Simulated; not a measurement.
# CaO (model cell, started as wurtzite): from the cell to its phonons, part 2 of 2

Wanted: vibrations and spectra of CaO (model cell, started as wurtzite); the cell is already relaxed. After the zone centre comes a 3×3×2 q mesh on a 9×9×6 k mesh.

DFT PBEsol, scalar-relativistic, plane waves, PAW; PAW set soft_1.

So far. Step 2 (Modes at Γ): Before it was imposed, the acoustic sum rule was missed by 4.4e-4 eV/Å² and the charge sum rule by 8.0e-4 e. Small misses are needed for a sound result but don't prove that mesh and cutoff are converged. The lowest optical mode is real, 201 cm⁻¹.

The structure was built from a prototype and need not be the compound's stable phase.

## Step 3: Phonons on a q mesh

Stability and thermal properties need the whole zone. Linear response on a 3×3×2 q mesh gives force constants as far as a supercell of that size would, and the tensors from the zone-centre run are typed in so that the long-range dipole term is interpolated apart.

Contents of input.yaml:

```yaml
crystal:
  lattice:
    - [3.955717416, 3.0996e-06, 0.0]
    - [-1.9778613924, 3.4257502226, 0.0]
    - [0.0, 0.0, 4.7428937406]
  atoms:
    - { symbol: Ca, position: [0.3333333333, 0.6666666667, -0.0625] }
    - { symbol: Ca, position: [0.6666666667, 0.3333333333, 0.4375] }
    - { symbol: O, position: [0.3333333333, 0.6666666667, 0.4375] }
    - { symbol: O, position: [0.6666666667, 0.3333333333, 0.9375] }
kpoints:
  mp_grid: { grid: [9, 9, 6] }
hamiltonian:
  xc: pbesol
  pseudopotentials: { kind: paw, paw: { folder: soft_1 }, xc_functional: pbe }
scf:
  occupations: { method: fixed }
output:
  eigenvalues: true
phonons:
  method: dfpt
  qmesh: [3, 3, 2]
  temperatures: { t_max: 1000, t_step: 50 }
  qpath:
    path:
      - [[0.0, 0.0, 0.0], [0.5, 0.0, 0.0], [0.33333333, 0.33333333, 0.0], [0.0, 0.0, 0.0], [0.0, 0.0, 0.5], [0.5, 0.0, 0.5], [0.33333333, 0.33333333, 0.5], [0.0, 0.0, 0.5]]
      - [[0.5, 0.0, 0.5], [0.5, 0.0, 0.0]]
      - [[0.33333333, 0.33333333, 0.5], [0.33333333, 0.33333333, 0.0]]
    npoints: 10
  non_analytic_term:
    high_frequency_dielectric_tensor: [[3.372, 0.0, 0.0], [0.0, 3.372, 0.0], [0.0, 0.0, 3.4595]]
    born_effective_charges:
      - { species: Ca, tensor: [[2.056, 0.0, 0.0], [0.0, 2.056, 0.0], [0.0, 0.0, 2.3609]] }
      - { species: Ca, tensor: [[2.056, 0.0, 0.0], [0.0, 2.056, 0.0], [0.0, 0.0, 2.3609]] }
      - { species: O, tensor: [[-2.056, 0.0, 0.0], [0.0, -2.056, 0.0], [0.0, 0.0, -2.3609]] }
      - { species: O, tensor: [[-2.056, 0.0, 0.0], [0.0, -2.056, 0.0], [0.0, 0.0, -2.3609]] }
    source: "zone-centre run at this cell"
```

Run with:

```bash
> dft run input.yaml --threads 4 --pin off --max-ram 10240MiB --backend cpu --events-out ev --progress --plain --runs-dir out
```

Numbers of over 12 decimals in the logs are rounded to 6 here.

The log of the run:

```text
Warning: phonons: the dynamical matrix that this run interpolates holds no multipole term above the dipole-dipole one, and a site of this crystal is no centre of inversion, so its interpolated transverse optical and acoustic branches and sound speeds can stay off near Gamma, and the density of states and the thermodynamics with them. What a run solves at a wave vector of phonons.qpoints, Gamma apart, where the deck admits one, is free of this, and under fd what a larger phonons.supercell samples
[...]
Crystal: 4 atoms, lattice volume = 64.272 Å³
Basis set: ecut = 420 eV, 1287 PW (Γ), exchange–correlation on 54×54×64 points (8 copies of the dense FFT grid, shifted against one another)
Bands: 20, of which v1, the nominal top of the filled ones, is band 16 counted from 1 (15 counted from 0)
Symmetry: 24 space group operations
k-points: 48 of 486
[...]
SCF iter   1: F=—  HF=-4717.487913 eV  |F-HF|=—  |Δ(HF+E_count)|=         —  Δρ=9.31e-2  dr2=5.52e0  ethr=3.10e-3  ⟨swp⟩=4.3  Hψ=4353  notcnv=0  defer=64
[...]
SCF iter  10: F=-4715.864749 eV  HF=-4715.864749 eV  |F-HF|=4.55e-12  |Δ(HF+E_count)|=  5.07e-10  Δρ=6.42e-8  dr2=1.98e-12  ethr=1.00e-12  ⟨swp⟩=10.1  Hψ=6566  notcnv=0
SCF 1 converged in 10 iterations: F = -4715.864749 eV  dr2 = 1.98e-12
[...]
NSCF: frozen V_eff on 48 k-points
[...]
DFPT response loops at q = (0, 0, 0) (fractional): preconditioner auto → none (the input reference at scf.mixing.eps_inf says where Resta's filter doesn't serve); β = 0.50; Broyden in place of MSR1
[...]
SCF converged after 10 iterations
Free energy (F): -4715.864749 eV
[...]
Internal energy: -4715.864749 eV  (E = F + TS)
E sigma→0 (E₀):  -4715.864749 eV
Fermi energy:    5.948164 eV
[...]
--- Band table (eV; the first three rows and the last of 48) ---
  k-point 0: bands = [... 12 lower, 4.7397, 4.7397, 4.8549, 5.9482, 9.0856, 12.1127, 12.1127, 13.7645]
  k-point 1: bands = [... 12 lower, 4.6836, 4.7037, 4.7037, 5.5049, 9.3838, 12.3847, 12.3847, 13.1811]
  k-point 2: bands = [... 12 lower, 4.6288, 4.6350, 4.6350, 4.7447, 10.0384, 12.0065, 13.0785, 13.0785]
  k-point 47: bands = [... 12 lower, 4.9882, 4.9882, 4.9977, 4.9977, 10.6593, 10.6593, 13.5051, 13.5051]
--- Phonons (Γ-DFPT): 4 representative perturbations + reference (Σ response iterations 12) ---
  ASR residual: 4.448e-4 → 0.000e0 eV/Å²; symmetrization residual: 5.419e-6 eV/Å²
  ASR residual per site (eV/Å²): 4.24e-4 4.24e-4 4.45e-4 4.45e-4
[...]
--- Phonons (arbitrary-q DFPT): 6 irreducible q on the 3×3×2 mesh ---
  q = [0.0000, 0.0000, 0.0000] (star 1, of the zone-centre solve; hermiticity 7.15e-7, symmetrization 3.30e-7): -0.00 0.00 0.00 201.02 201.02 275.47 297.51 365.21 372.43 372.43 378.80 378.80
  q = [0.0000, 0.0000, -0.5000] (star 1, 4 solved perturbations in 424 linear systems a pass and spin channel, the states on 164 of 486 k-point pairs; hermiticity 4.10e-7, symmetrization 3.67e-7): 143.68 143.68 143.68 143.68 240.12 240.12 377.29 377.29 377.29 377.29 469.41 469.41
[...]
sum rule: each row above includes the acoustic sum rule's correction from the zone centre's row sums; it moved no ω² by more than (2.75 cm⁻¹)²
  mesh force constants: q→R imaginary residual 0.00e0; ASR residual 4.448e-4 → 0.000e0 eV/Å²; symmetrization residual 9.770e-15 eV/Å²
  interpolated dispersion: 94 rows × 12 modes
  density of states and harmonic sums: on the 18×18×14 q-mesh, interpolated from the force constants of a 3×3×2 supercell (with the dipole–dipole term of supplied tensors)
  largest difference from the sums on the solved wave vectors: F 2.82e-2 eV, S 4.26e-5 and C_V 1.42e-5 eV/K
  zero-point energy: 0.220244 eV/cell   skipped modes (ω ≤ 0): 3   left out of the sums: 5.51e-5 of the cell's modes: C_V's classical limit lies that fraction below 3 k_B per atom; for a crystal, a wire or a layer, F and S can be off by more, and a phonons.interpolated_qmesh denser along its periods is the remedy for the sampling
```

Wall time 3.5 min (4 threads of Arm Neoverse V1, shared host); peak memory 1.3 GiB.

Numbers from this step:

| Quantity | Value |
| --- | --- |
| sum-rule residual before enforcement | 4.45e-4 eV/Å² |
| lowest frequency on the path | 0 cm⁻¹ |
| highest frequency on the path or at a solved wavevector | 558 cm⁻¹ |
| mean frequency | 296.1 cm⁻¹ |
| Debye temperature (second moment) | 585 K |
| logarithmic mean frequency | 272 cm⁻¹ |
| lowest mode on the q mesh (acoustic modes at Γ apart) | 60.22 cm⁻¹ |
| zero-point energy per atom | 55.06 meV |
| heat capacity at 300 K | 20.86 J/(mol atoms K) |
| vibrational entropy at 300 K | 20.51 J/(mol atoms K) |

Frequencies (cm⁻¹) solved at each irreducible wavevector; negative means imaginary. Frequencies by wavevector, by row:

```
q in reciprocal lattice units  star  mode 1  mode 2  mode 3  mode 4  mode 10  mode 11  mode 12
                        0 0 0     1       0       0       0     201    372.4    378.8    378.8
                     0 0 -0.5     1   143.7   143.7   143.7   143.7    377.3    469.4    469.4
                   0 0.3333 0     6    60.2   141.2   198.5     236    366.4    396.2    503.7
                0 0.3333 -0.5     6   176.1   176.1     180     180    360.1    477.6    477.6
              0.3333 0.3333 0     2   142.8   216.2   216.2   258.4    382.7    426.6    426.6
           0.3333 0.3333 -0.5     2   174.5   174.5   248.3   248.3    355.4    453.3    453.3
```

Interpolated from a 3×3×2 q mesh, with the LO-TO term (at Γ the limit along the path; where Γ stands inside the path, tables give the limit on arrival). Phonon branches along the path, in cm⁻¹:

```
    point  branch 1  branch 2  branch 3  branch 4  branch 9  branch 10  branch 11  branch 12
        Γ         0         0         0       201       372        372        379        558
  halfway        46       109       153       220       363        369        386        527
        M        74       179       249       254       331        364        439        450
  halfway       112       189       240       250       332        370        435        439
        K       143       216       216       258       330        383        426        426
  halfway        72       125       167       237       362        366        388        516
        Γ         0         0         0       201       372        372        379        558
  halfway        78        78       140       186       379        379        400        522
        A       144       144       144       144       377        377        469        469
  halfway       164       164       171       171       367        367        483        483
        L       188       188       190       190       352        352        463        463
  halfway       176       176       223       223       357        357        459        459
        H       174       174       248       248       355        355        453        453
  halfway       168       168       182       182       366        366        481        481
        A       144       144       144       144       377        377        469        469
jump to L       188       188       190       190       352        352        463        463
  halfway       120       174       216       241       340        361        450        455
        M        74       179       249       254       331        364        439        450
jump to H       174       174       248       248       355        355        453        453
  halfway       184       187       187       291       338        374        440        440
        K       143       216       216       258       330        383        426        426
```

Tetrahedra on a 18×18×14 mesh, mean over bins of 5 cm-1. Interpolated from a 3×3×2 q mesh. Table of phonon density of states by wavenumber; read off at these points:

| wavenumber (cm⁻¹) | phonon density of states (1/cm⁻¹/cell) |
| --- | --- |
| 2 | 1.0e-5 |
| 18 | 3.6e-4 |
| 32 | 0.00142 |
| 48 | 0.00282 |
| 62 | 0.00477 |
| 78 | 0.00829 |
| 92 | 0.0101 |
| 108 | 0.0121 |
| 122 | 0.0146 |
| 138 | 0.0180 |
| 152 | 0.0218 |
| 168 | 0.0317 |
| 172 | 0.0392 |
| 182 | 0.0321 |
| 198 | 0.0289 |
| 202 | 0.0350 |
| 212 | 0.0301 |
| 228 | 0.0291 |
| 242 | 0.0253 |
| 258 | 0.0244 |
| 272 | 0.0170 |
| 288 | 0.0324 |
| 302 | 0.0784 |
| 308 | 0.0967 |
| 318 | 0.0306 |
| 332 | 0.0673 |
| 348 | 0.0414 |
| 362 | 0.0829 |
| 368 | 0.113 |
| 378 | 0.0225 |
| 392 | 0.00676 |
| 408 | 0.00908 |
| 422 | 0.0126 |
| 438 | 0.0160 |
| 452 | 0.0241 |
| 468 | 0.0198 |
| 482 | 0.0138 |
| 498 | 0.0108 |
| 512 | 0.0084 |
| 528 | 0.00599 |
| 542 | 0.00331 |
| 558 | 4.0e-5 |

The partial phonon density of states has structure finer than the step of the table below, so its rows give means over 20 cm⁻¹, whole bins alone (the curve runs from -10 to 583 cm⁻¹). Peaks (cm⁻¹: height): Ca 176.5: 0.0319, 202.6: 0.0271, 292.1: 0.0335, 333.1: 0.0200, 366.7: 0.0167; O 307.0: 0.0522, 366.7: 0.0743, 456.2: 0.0252.

Phonopy on the run's constants, 17x17x13 mesh, Gaussian sigma 4.2 cm-1. Interpolated from a 3×3×2 q mesh. The partial phonon density of states by wavenumber; means over each step; values in 1/cm⁻¹/cell:

```
wavenumber (cm⁻¹)       Ca        O
                0   5.6e-5   2.2e-5
               20   4.7e-4   1.9e-4
               40  0.00153   6.1e-4
               60  0.00336  0.00134
               80  0.00591  0.00230
              100  0.00804  0.00295
              120   0.0106  0.00353
              140   0.0144  0.00408
              160   0.0220  0.00443
              180   0.0281  0.00432
              200   0.0250  0.00429
              220   0.0246  0.00400
              240   0.0237  0.00355
              260   0.0198  0.00290
              280   0.0202  0.00439
              300   0.0292   0.0319
              320   0.0159   0.0299
              340   0.0158   0.0354
              360   0.0138   0.0538
              380  0.00519   0.0218
              400   4.6e-4  0.00750
              420   6.5e-4   0.0112
              440  0.00119   0.0157
              460  0.00208   0.0209
              480  0.00253   0.0123
              500  0.00235  0.00815
              520  0.00182  0.00533
              540  0.00104  0.00275
              560   1.3e-4   3.2e-4
```

Harmonic thermodynamic functions per atom, from the density of states. Interpolated from a 3×3×2 q mesh. Thermodynamic functions, by row:

```csv
T (K),F_vib (meV/atom),S (J/mol-atom/K),C_V (J/mol-atom/K)
0,55.06,0,0
50,54.95,0.788,2.021
100,53.81,3.948,8.052
200,45.19,12.74,17.15
300,27.81,20.51,20.86
400,3.2,26.76,22.5
500,-27.27,31.88,23.33
600,-62.6,36.18,23.8
700,-102,39.87,24.09
800,-145.1,43.1,24.29
900,-191.3,45.97,24.42
1000,-240.3,48.55,24.52
```

Harmonic mean-square displacement, third of the trace. Interpolated from a 3×3×2 q mesh. Mean square displacements, by row:

```
T (K)  Ca1 U_eq (Å²)  Ca2 U_eq (Å²)  O3 U_eq (Å²)  O4 U_eq (Å²)
    0        0.00212        0.00212       0.00348       0.00348
  100        0.00297        0.00297       0.00426       0.00426
  300         0.0067         0.0067         0.008         0.008
  600        0.01291        0.01291       0.01482       0.01482
```

Symmetry leaves 6 wavevectors to solve. The lowest mode among them, the acoustic zeros apart, lies at q = (0, 0.333, 0) and is real, 60.2 cm⁻¹.

## Step 4: Another isotope, element Ca, natural mass 40.078 amu

An isotope changes the mass and not the force constants, so no new electronic calculation is needed; the shifts show which modes move this element.

The same force constants with the mass of Ca changed from 40.078 to 47.953 u (phonopy, no LO-TO term). Both lists are sorted by frequency; levels can cross, so a row need not hold one and the same mode. Modes under 3 cm⁻¹ are left out. Isotope shifts, by row, the first 40 of 45 rows:

| q | rank | natural mass (cm⁻¹) | changed mass (cm⁻¹) |
| --- | --- | --- | --- |
| 0 0 0 | 4 | 201 | 186.8 |
| 0 0 0 | 5 | 201 | 186.8 |
| 0 0 0 | 6 | 275.5 | 268.9 |
| 0 0 0 | 7 | 297.5 | 272.5 |
| 0 0 0 | 8 | 365.2 | 364.6 |
| 0 0 0 | 9 | 372.4 | 366.3 |
| 0 0 0 | 10 | 372.4 | 366.3 |
| 0 0 0 | 11 | 378.8 | 369.8 |
| 0 0 0 | 12 | 378.8 | 369.8 |
| 0 0 -0.5 | 1 | 143.7 | 134.1 |
| 0 0 -0.5 | 2 | 143.7 | 134.1 |
| 0 0 -0.5 | 3 | 143.7 | 134.1 |
| 0 0 -0.5 | 4 | 143.7 | 134.1 |
| 0 0 -0.5 | 5 | 240.1 | 223.1 |
| 0 0 -0.5 | 6 | 240.1 | 223.1 |
| 0 0 -0.5 | 7 | 377.3 | 369.7 |
| 0 0 -0.5 | 8 | 377.3 | 369.7 |
| 0 0 -0.5 | 9 | 377.3 | 369.7 |
| 0 0 -0.5 | 10 | 377.3 | 369.7 |
| 0 0 -0.5 | 11 | 469.4 | 461.8 |
| 0 0 -0.5 | 12 | 469.4 | 461.8 |
| 0 0.3333 0 | 1 | 60.22 | 56.44 |
| 0 0.3333 0 | 2 | 141.2 | 131.4 |
| 0 0.3333 0 | 3 | 198.5 | 184.8 |
| 0 0.3333 0 | 4 | 236 | 218.8 |
| 0 0.3333 0 | 5 | 270.1 | 247.1 |
| 0 0.3333 0 | 6 | 282.8 | 259 |
| 0 0.3333 0 | 7 | 293.9 | 288.7 |
| 0 0.3333 0 | 8 | 339.6 | 339.4 |
| 0 0.3333 0 | 9 | 350.1 | 340.9 |
| 0 0.3333 0 | 10 | 366.4 | 361.9 |
| 0 0.3333 0 | 11 | 396.2 | 395.8 |
| 0 0.3333 0 | 12 | 503.7 | 494.1 |
| 0 0.3333 -0.5 | 1 | 176.1 | 164.1 |
| 0 0.3333 -0.5 | 2 | 176.1 | 164.1 |
| 0 0.3333 -0.5 | 3 | 180 | 165.4 |
| 0 0.3333 -0.5 | 4 | 180 | 165.4 |
| 0 0.3333 -0.5 | 5 | 300.1 | 280.7 |
| 0 0.3333 -0.5 | 6 | 300.1 | 280.7 |
| 0 0.3333 -0.5 | 7 | 329.7 | 324 |

A mode of this element alone would shift by -8.58 %. The highest zone-centre frequency without the field goes from 378.8 to 369.8 cm⁻¹ (-2.4 %). The product of the frequency ratios over all optical modes at Γ is 0.711; the product rule, (m/m′)^(3k/2) (M′/M)^(3/2) with k = 2 such atoms and M the mass of the cell, gives 0.711.

## Step 5: Another isotope, element O, natural mass 15.999 amu

The same for O, from 16.00 to 18.00 u.

A mode of this element alone would shift by -5.72 %. The highest zone-centre frequency without the field goes from 378.8 to 363.4 cm⁻¹ (-4.1 %). The product of the frequency ratios over all optical modes at Γ is 0.740; the product rule, (m/m′)^(3k/2) (M′/M)^(3/2) with k = 2 such atoms and M the mass of the cell, gives 0.740.

## Step 6: Results

- space group (within 0.01 Å): P6_3/mmc
- volume per atom: 16.1 Å³
- gap on the k-mesh: 3.14 eV
- highest optical mode at the zone centre (no LO-TO term): 379 cm⁻¹
- top of the zone-centre spectrum with the field: 558 cm⁻¹
- lowest optical zone-centre mode: 201 cm⁻¹
- mean high-frequency dielectric constant: 3.40
- mean static dielectric constant: 9.31
- largest Born charge (third of the trace): 2.16 e
- lowest mode on the q mesh (acoustic modes at Γ apart): 60.2 cm⁻¹
- highest frequency on the path or at a solved wavevector: 558 cm⁻¹
- zero-point energy per atom: 55.1 meV
- heat capacity at 300 K: 20.9 J/(mol atoms K)
- vibrational entropy at 300 K: 20.5 J/(mol atoms K)
- Debye temperature (second moment): 585 K
- imaginary modes on the 3×3×2 q mesh: none

The structure is a minimum as far as tested: no mode is imaginary at the 6 irreducible wavevectors of the 3×3×2 mesh, and the softest away from the acoustic zeros lies at 60 cm⁻¹. Without the field, the optical modes at Γ span 201 to 379 cm⁻¹. The highest mode in this list at Γ, 378.8 cm⁻¹, is mostly motion of O (71 % of the kinetic energy). With the macroscopic field of the longitudinal modes the top of the zone-centre spectrum lies at 558 cm⁻¹, against 379 cm⁻¹ without it. Lattice motion raises the mean dielectric constant from 3.401 to 9.310. The strongest infrared line is at 379 cm⁻¹. Averaged over orientations, the strongest Raman line at 532 nm and 300 K is at 372 cm⁻¹. The relaxed cell left the space group of the starting entry, even within 0.1 Å, so it may not be the phase that the entry, or a measurement on it, describes. The program warns that the interpolation holds no quadrupole term, so branches close to Γ can be off in this crystal. The PAW files were made for PBE and serve the other functionals too. The starting cell was built on a prototype and not taken from a measurement, so the phase need not exist. These are harmonic frequencies at zero temperature: anharmonic shifts, linewidths and thermal expansion are left out.

[Logs are printed without paths, hosts, clocks, repeated set-up lines and the standing remarks that a program may print on its own settings, such as how far it seeks lower states.]

[Hosts, paths, dates, database ids (printed as entryN), source tags and the programs' standing remarks are cut or masked in the printed files.]
